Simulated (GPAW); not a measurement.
Some values are withheld and marked by numbers in brackets.

### A 9-layer slab of Cu(110) in an electric field

The cell holds 9 atoms: 9 Cu. Its edges and angles: a = 3.610 Å, b = 2.553 Å, c = 26.211 Å, α = 90.0°, β = 90.0°, γ = 90.0°. Vacuum lies along c.

```xyz
9
Lattice="3.6100 0.0000 0.0000 0.0000 2.5527 0.0000 0.0000 0.0000 26.2106" Properties=species:S:1:pos:R:3
Cu    0.0000    0.0000    8.0000
Cu    1.8050    1.2763    9.2763
Cu    0.0000    0.0000   10.5527
Cu    1.8050    1.2763   11.8290
Cu    0.0000    0.0000   13.1282
Cu    1.8050    1.2763   14.4157
Cu    0.0000    0.0000   15.6942
Cu    1.8050    1.2763   17.0268
Cu    0.0000    0.0000   18.2046
```

```
method                                         : GPAW, PAW setups; slab in vacuum (and 2 further levels or steps)
program                                        : GPAW 26.7.0
settings of one run                            : mode pw, cutoff 400 eV, PBE, k mesh (9, 12), fermi-dirac smearing, smearing width 0.1 eV, nbands 160, dipole on, probe 5.8 Å
cost                                           : 10 runs, 3.8 h in all on 1 thread of Intel Xeon Platinum 8559C (Emerald Rapids), shared host (the runs of this entry)
notes                                          : The in-plane lattice was kept as typed, which isn’t the functional’s own and leaves some strain; spin-orbit coupling and temperature are left out.
work function, upper and lower face            : 4.325 and 4.300 eV
dipole along the normal                        : -0.00132 e Å
induced dipole per field                       : [1]
out-of-plane polarisability per area, α/(ε0 A) : 13.1 Å
```

Q: Give the missing entries.

[1] induced dipole per field (Cu(110)): 0.665 e Å per V/Å. The field induces 0.665 e Å per V/Å, a polarisable thickness α/(ε0 A) of 13.1 Å beside 10.2 Å between the outermost nuclei. A perfect conductor would give the distance between its two image planes; a dielectric of thickness t gives t(1 - 1/ε).

[Logs are printed without paths, hosts, clocks, repeated set-up lines and the standing remarks that a program may print on its own settings, such as how far it seeks lower states.]

[Hosts, paths, dates, database ids (printed as entryN), source tags and the programs' standing remarks are cut or masked in the printed files.]
